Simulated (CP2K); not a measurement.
1-propanol has these distinct C atoms: C1 (bonded to C and 3 H), C2 (bonded to 2 C and 2 H) and C3 (bonded to C, O and 2 H).

```xyz
12

C    -1.2389    0.6705    0.3838
C    -0.5195   -0.4656   -0.3471
C     0.9891   -0.2775   -0.4134
O     1.5122   -0.2944    0.9327
H    -2.3254    0.5098    0.3992
H    -1.0493    1.6369   -0.1071
H    -0.8898    0.7484    1.4210
H    -0.7301   -1.4280    0.1446
H    -0.8919   -0.5533   -1.3802
H     1.2264    0.6856   -0.9026
H     1.4463   -1.0852   -1.0122
H     2.4709   -0.1471    0.8814
```

Their partial C K spectra (CP2K XAS_TDP, all-electron GAPW, PBEh(45%), aug-cc-pVDZ, TDA, GW2X-corrected core level, no relativity) are given in random order, each times the number of alike atoms.

Gaussian full width 0.5 eV, oscillator strength per eV, alike atoms added, rows of zeros left out:

| E (eV) | curve 1 | curve 2 | curve 3 |
| --- | --- | --- | --- |
| 289.50 | 0.000 | 0.002 | 0.004 |
| 289.75 | 0.000 | 0.009 | 0.016 |
| 290.00 | 0.000 | 0.010 | 0.017 |
| 290.25 | 0.000 | 0.018 | 0.014 |
| 290.50 | 0.001 | 0.041 | 0.030 |
| 290.75 | 0.015 | 0.034 | 0.027 |
| 291.00 | 0.037 | 0.018 | 0.010 |
| 291.25 | 0.024 | 0.018 | 0.008 |
| 291.50 | 0.012 | 0.017 | 0.009 |
| 291.75 | 0.042 | 0.018 | 0.008 |
| 292.00 | 0.059 | 0.011 | 0.010 |
| 292.25 | 0.023 | 0.010 | 0.009 |
| 292.50 | 0.004 | 0.019 | 0.019 |
| 292.75 | 0.009 | 0.039 | 0.049 |
| 293.00 | 0.031 | 0.047 | 0.061 |
| 293.25 | 0.041 | 0.039 | 0.036 |
| 293.50 | 0.022 | 0.035 | 0.029 |
| 293.75 | 0.014 | 0.024 | 0.020 |
| 294.00 | 0.021 | 0.020 | 0.018 |
| 294.25 | 0.039 | 0.018 | 0.025 |
| 294.50 | 0.045 | 0.024 | 0.026 |
| 294.75 | 0.033 | 0.034 | 0.018 |
| 295.00 | 0.028 | 0.019 | 0.018 |
| 295.25 | 0.020 | 0.004 | 0.020 |
| 295.50 | 0.015 | 0.001 | 0.024 |
| 295.75 | 0.026 | 0.000 | 0.017 |
| 296.00 | 0.031 | 0.002 | 0.006 |
| 296.25 | 0.022 | 0.004 | 0.002 |
| 296.50 | 0.015 | 0.005 | 0.002 |
| 296.75 | 0.010 | 0.004 | 0.004 |
| 297.00 | 0.012 | 0.005 | 0.006 |

Which curve belongs to which atom?

Curve 1: C3 (bonded to C, O and 2 H), leading line at 291.04 eV (f = 0.020 an atom), ionisation energy 293.44 eV, term value 2.40 eV. Curve 2: C1 (bonded to C and 3 H), leading line at 290.50 eV (f = 0.016 an atom), ionisation energy 291.73 eV, term value 1.23 eV. Curve 3: C2 (bonded to 2 C and 2 H), leading line at 289.88 eV (f = 0.010 an atom), ionisation energy 291.86 eV, term value 1.98 eV. The leading line of an atom is its first one with 35 % of the strongest within 2.5 eV of its lowest line over the strength cut. A line lies at the core ionisation energy, which rises as an atom loses charge to its neighbours or to a π system, less the term value, which is large for a low π* or σ* orbital with weight on that atom.

The run (CP2K, core-level spectrum, PBEh(45%), all-electron, C3H8O, 12 atoms, basis aug-cc-pVDZ) took 24 s on 2 threads of Arm Neoverse V2, shared host.

[Banner, clock and machine lines of the logs are left out without a mark of their own.]

[Logs are printed without paths, hosts, clocks, repeated set-up lines and the standing remarks that a program may print on its own settings, such as how far it seeks lower states.]

[Hosts, paths, dates, database ids (printed as entryN), source tags and the programs' standing remarks are cut or masked in the printed files.]
